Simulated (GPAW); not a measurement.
## Work function of 2H-CrOSe monolayer at several levels

How far do functional and basis move the work function of 2H-CrOSe monolayer?

Method: GPAW, PAW setups; layer in a repeated cell with vacuum, relaxation of atoms and in-plane cell, in the first sound run; inputs show where later runs differ, in GPAW 26.7.0.

**1. The starting structure**

The cell holds 3 atoms: 1 Se, 1 Cr and 1 O. Cell: a = 2.927 Å, b = 2.927 Å, c = 18.738 Å, α = 90.0°, β = 90.0°, γ = 120.0°. Vacuum lies along c.

Coordinates:

```
Se Cr O
1.0
     2.92678    0.00000    0.00000
    -1.46339    2.53467    0.00000
     0.00000    0.00000   18.73750
Se Cr O
1 1 1
Direct
  0.33333 0.66667 0.42695
  0.00000 0.00000 0.52317
  0.33333 0.66667 0.57305
```

**2. Relaxing the atoms**

The atoms are relaxed first, since the surface dipole, and with it the work function, follows the positions of the outer layers.

Input file run.py:

```python
import json
import numpy as np
from ase import Atoms
from ase.filters import FrechetCellFilter
from ase.optimize import BFGS
from gpaw import GPAW, PW

slab = Atoms(
    ['Se', 'Cr', 'O'],
    positions=[
        [-0.00000, 1.68978, 8.00000],
        [0.00000, 0.00000, 9.80291],
        [-0.00000, 1.68978, 10.73748]],
    cell=[[2.92678, 0.0, 0.0], [-1.46339, 2.53467, 0.0], [0.0, 0.0, 18.7375]],
    pbc=[True, True, True])

slab.calc = GPAW(mode=PW(600), xc='PBE', kpts={'size': (12, 12, 1), 'gamma': True},
                 occupations={'name': 'fermi-dirac', 'width': 0.05}, nbands='160%',
                 convergence={'density': 1e-05}, maxiter=200,
                 symmetry={'tolerance': 1e-3}, txt='slab.txt')
result = {}
# The in-plane cell is free; stress needs a cell that repeats along all three vectors
path = []
opt = BFGS(FrechetCellFilter(slab, mask=[1, 1, 0, 0, 0, 1]), maxstep=0.2)
opt.attach(lambda: path.append((slab.get_potential_energy(), slab.positions.tolist(), slab.get_forces().tolist())))
result['relaxed'] = bool(opt.run(fmax=0.02, steps=45))
result['path'] = path
result['cell'] = slab.cell.tolist()
print('in-plane lattice', slab.cell.cellpar().round(4)[[0, 1, 5]])
energy = slab.get_potential_energy()
fermi = slab.calc.get_fermi_level()
v = slab.calc.get_electrostatic_potential().mean((0, 1)) - fermi
n = slab.calc.get_pseudo_density().mean((0, 1))
L = slab.cell[2, 2]
z = np.arange(len(v)) * L / len(v)
low, high = slab.positions[:, 2].min(), slab.positions[:, 2].max()
below, above = np.interp([low - 5.8, high + 5.8], z, v)
slopes = [np.interp(x, z, np.gradient(v, z)) for x in (low - 5.8, high + 5.8)]
eps = np.array([[slab.calc.get_eigenvalues(k, s) for k in range(len(slab.calc.get_ibz_k_points()))]
                for s in range(slab.calc.get_number_of_spins())]) - fermi
top, bottom = eps[eps < 0].max(), eps[eps > 0].min()
dipole = slab.get_dipole_moment()[2]
print(f'energy {energy:.4f} eV, Fermi level {fermi:.4f} eV, dipole {dipole:.5f} e A')
print(f'potential 5.8 A off the faces, from the Fermi level: lower {below:.4f} eV, upper {above:.4f} eV')
print(f'slope of the potential there: lower {slopes[0]:.5f}, upper {slopes[1]:.5f} eV/A')
print(f'nearest levels on the mesh: {top:.4f} and {bottom:.4f} eV')
print('magnetic moment', round(slab.get_magnetic_moment(), 3))
result.update(energy=energy, fermi=fermi, dipole=dipole, below=below, above=above, slopes=slopes, edges=[top, bottom],
              z=z.tolist(), v=v.tolist(), n=n.tolist(), positions=slab.positions.tolist(),
              forces=slab.get_forces(apply_constraint=False).tolist(), moments=slab.get_magnetic_moments().tolist())
json.dump(result, open('result.json', 'w'))
```

Started as:

```sh
> OMP_NUM_THREADS=1 OPENBLAS_NUM_THREADS=1 python run.py
```

The program printed:

```text
Step          Energy          fmax
BFGS:    0      -20.574972        0.884200
BFGS:    1      -20.590005        0.683417
BFGS:    2      -20.605993        0.242919
BFGS:    3      -20.607767        0.064682
BFGS:    4      -20.607237        0.051613
BFGS:    5      -20.606214        0.018988
in-plane lattice [  2.9214   2.9214 120.    ]
energy -20.6001 eV, Fermi level -1.2900 eV, dipole -0.14665 e A
potential 5.8 A off the faces, from the Fermi level: lower 4.8198 eV, upper 5.6644 eV
slope of the potential there: lower -0.19175, upper -0.19151 eV/A
nearest levels on the mesh: -0.0428 and 0.0394 eV
magnetic moment 0.0
```

It took 3.3 min on 1 thread of Arm Neoverse V1, shared host; peak memory 0.27 GiB.

This run has no spin polarisation, although Cr can carry a moment.

Numbers from this step:

| Item | Value |
| --- | --- |
| dipole along the normal | -0.1467 e·Å |
| levels nearest the Fermi level on the mesh | -0.04279, 0.03942 eV from the Fermi level |

Electrostatic potential energy of an electron (without an applied field's), less the Fermi level, planar mean against z:

```
z (Å)  electrostatic potential energy of an electron (without an applied field's), less the Fermi level, planar mean (eV)
  0.0                                                                                                                5.25
  0.5                                                                                                                5.15
  1.0                                                                                                                5.06
  1.5                                                                                                                4.96
  2.0                                                                                                                4.86
  2.5                                                                                                                4.77
  3.0                                                                                                                4.67
  3.5                                                                                                                4.58
  4.0                                                                                                                4.48
  4.5                                                                                                                4.38
  5.0                                                                                                                4.28
  5.5                                                                                                                4.16
  6.0                                                                                                                3.95
  6.5                                                                                                                3.32
  7.0                                                                                                               0.746
  7.5                                                                                                               -9.60
  8.0                                                                                                               -28.3
  8.5                                                                                                               -12.4
  9.0                                                                                                               -5.46
  9.5                                                                                                               -14.8
 10.0                                                                                                               -15.1
 10.5                                                                                                               -9.90
 11.0                                                                                                               -4.83
 11.5                                                                                                                4.84
 12.0                                                                                                                6.27
 12.5                                                                                                                6.40
 13.0                                                                                                                6.34
 13.5                                                                                                                6.25
 14.0                                                                                                                6.15
 14.5                                                                                                                6.06
 15.0                                                                                                                5.96
 15.5                                                                                                                5.87
 16.0                                                                                                                5.77
 16.5                                                                                                                5.68
 17.0                                                                                                                5.58
 17.5                                                                                                                5.48
 18.0                                                                                                                5.39
 18.5                                                                                                                5.29
```

Table of pseudo valence density, planar mean by z:

z (Å), pseudo valence density, planar mean (e/Å³) and a bar from the least value:
```
     0.00       0.00 
     0.52       0.00 
     1.04       0.00 
     1.56       0.00 
     2.08       0.00 
     2.43       0.00 
     2.95       0.00 
     3.47       0.00 
     3.99       0.00 
     4.51       0.00 
     5.03       0.00 
     5.55       0.00 
     6.07       0.01 
     6.59       0.05 #
     6.94       0.13 ####
     7.46       0.42 #############
     7.98       0.25 ########
     8.50       0.55 #################
     9.02       0.40 #############
     9.54       0.56 #################
    10.06       0.61 ###################
    10.58       0.95 ##############################
    11.10       0.60 ###################
    11.62       0.09 ###
    11.97       0.02 #
    12.49       0.00 
    13.01       0.00 
    13.53       0.00 
    14.05       0.00 
    14.57       0.00 
    15.09       0.00 
    15.61       0.00 
    16.14       0.00 
    16.48       0.00 
    17.00       0.00 
    17.52       0.00 
    18.04       0.00 
    18.56       0.00
```

The relaxation lowered the energy of the cell by 0.0343 eV (energies extrapolated to zero smearing; the optimiser's log prints free energies). The largest force left on a free atom is 0.019 eV/Å.

**3. The slab's potential**

The work function is the vacuum plateau of the electrostatic potential less the Fermi level; a dipole layer lets the two faces have plateaus of their own.

This step: GPAW, PAW setups; slab in vacuum (GPAW 26.7.0).

run.py, as its differences from that of step 2:

```diff
@@ -3,4 +3,2 @@
 from ase import Atoms
-from ase.filters import FrechetCellFilter
-from ase.optimize import BFGS
 from gpaw import GPAW, PW
@@ -10,21 +8,14 @@
     positions=[
-        [-0.00000, 1.68978, 8.00000],
-        [0.00000, 0.00000, 9.80291],
-        [-0.00000, 1.68978, 10.73748]],
-    cell=[[2.92678, 0.0, 0.0], [-1.46339, 2.53467, 0.0], [0.0, 0.0, 18.7375]],
-    pbc=[True, True, True])
+        [-0.00000, 1.68667, 8.00000],
+        [-0.00000, 0.00000, 9.72979],
+        [-0.00000, 1.68667, 10.73150]],
+    cell=[[2.9214, 0.0, 0.0], [-1.4607, 2.53001, 0.0], [0.0, 0.0, 18.7315]],
+    pbc=[True, True, False])
 
-slab.calc = GPAW(mode=PW(600), xc='PBE', kpts={'size': (12, 12, 1), 'gamma': True},
+slab.calc = GPAW(mode=PW(500), xc='PBE', kpts={'size': (12, 12, 1), 'gamma': True},
                  occupations={'name': 'fermi-dirac', 'width': 0.05}, nbands='160%',
                  convergence={'density': 1e-05}, maxiter=200,
+                 poissonsolver={'dipolelayer': 'xy'},
                  symmetry={'tolerance': 1e-3}, txt='slab.txt')
 result = {}
-# The in-plane cell is free; stress needs a cell that repeats along all three vectors
-path = []
-opt = BFGS(FrechetCellFilter(slab, mask=[1, 1, 0, 0, 0, 1]), maxstep=0.2)
-opt.attach(lambda: path.append((slab.get_potential_energy(), slab.positions.tolist(), slab.get_forces().tolist())))
-result['relaxed'] = bool(opt.run(fmax=0.02, steps=45))
-result['path'] = path
-result['cell'] = slab.cell.tolist()
-print('in-plane lattice', slab.cell.cellpar().round(4)[[0, 1, 5]])
 energy = slab.get_potential_energy()
```

The program printed:

```text
energy -20.2440 eV, Fermi level -1.3299 eV, dipole -0.11095 e A
potential 5.8 A off the faces, from the Fermi level: lower 3.9398 eV, upper 6.6607 eV
slope of the potential there: lower 0.00048, upper -0.00012 eV/A
nearest levels on the mesh: -0.0445 and 0.0373 eV
magnetic moment 0.0
```

Wall time 24 s (1 thread); peak memory 0.19 GiB.

This step gave:

```
dipole along the normal                    : -0.1109 e·Å
levels nearest the Fermi level on the mesh : -0.04455, 0.03733 eV from the Fermi level
upper work function                        : 6.661 eV
lower work function                        : 3.940 eV
```

Table of electrostatic potential energy of an electron (without an applied field's), less the Fermi level, planar mean by z:

z (Å), electrostatic potential energy of an electron (without an applied field's), less the Fermi level, planar mean (eV) and a bar from the least value:
```
      0.0        5.3 #############################
      0.5        3.9 ############################
      1.0        3.9 ############################
      1.5        3.9 ############################
      2.0        3.9 ############################
      2.5        3.9 ############################
      3.0        3.9 ############################
      3.5        3.9 ############################
      4.0        3.9 ############################
      4.5        3.9 ############################
      5.0        3.9 ############################
      5.5        3.9 ############################
      6.0        3.8 ############################
      6.5        3.2 ###########################
      7.0        0.4 #########################
      7.5      -10.6 ###############
      8.0      -28.3 
      8.5      -11.5 ##############
      9.0       -5.6 ###################
      9.5      -15.4 ###########
     10.0      -14.5 ############
     10.5      -10.3 ###############
     11.0       -3.9 #####################
     11.5        5.1 #############################
     12.0        6.4 ##############################
     12.5        6.6 ##############################
     13.0        6.7 ##############################
     13.5        6.7 ##############################
     14.0        6.7 ##############################
     14.5        6.7 ##############################
     15.0        6.7 ##############################
     15.5        6.7 ##############################
     16.0        6.7 ##############################
     16.5        6.7 ##############################
     17.0        6.7 ##############################
     17.5        6.7 ##############################
     18.0        6.7 ##############################
     18.5        6.2 ##############################
```

The pseudo valence density, planar mean oscillates, so the rows of the table below give means over windows of 0.5 Å about each position, cut where the curve ends. Its maxima inside the range that stand out by 2 % of the span (Å: e/Å³): 7.65: 0.479, 8.41: 0.549, 9.75: 0.659, 10.70: 1.01. Its minima: 8.03: 0.256, 8.98: 0.403, 10.13: 0.618.

Table of pseudo valence density, planar mean by z; means over each step:

```
z (Å)  pseudo valence density, planar mean (e/Å³)
  4.0                                      2.4e-5
  4.5                                      1.0e-4
  5.0                                      4.9e-4
  5.5                                     0.00211
  6.0                                     0.00998
  6.5                                      0.0456
  7.0                                       0.177
  7.5                                       0.411
  8.0                                       0.347
  8.5                                       0.501
  9.0                                       0.422
  9.5                                       0.541
 10.0                                       0.645
 10.5                                       0.870
 11.0                                       0.704
 11.5                                       0.165
 12.0                                      0.0243
 12.5                                     0.00333
 13.0                                      5.5e-4
 13.5                                      9.2e-5
```

The potential is flat to 4.8e-4 eV/Å where it is read, so the vacuum is wide enough.

(Continued in part 2 of 3.)

[Logs are printed without paths, hosts, clocks, repeated set-up lines and the standing remarks that a program may print on its own settings, such as how far it seeks lower states.]

[Hosts, paths, dates, database ids (printed as entryN), source tags and the programs' standing remarks are cut or masked in the printed files.]
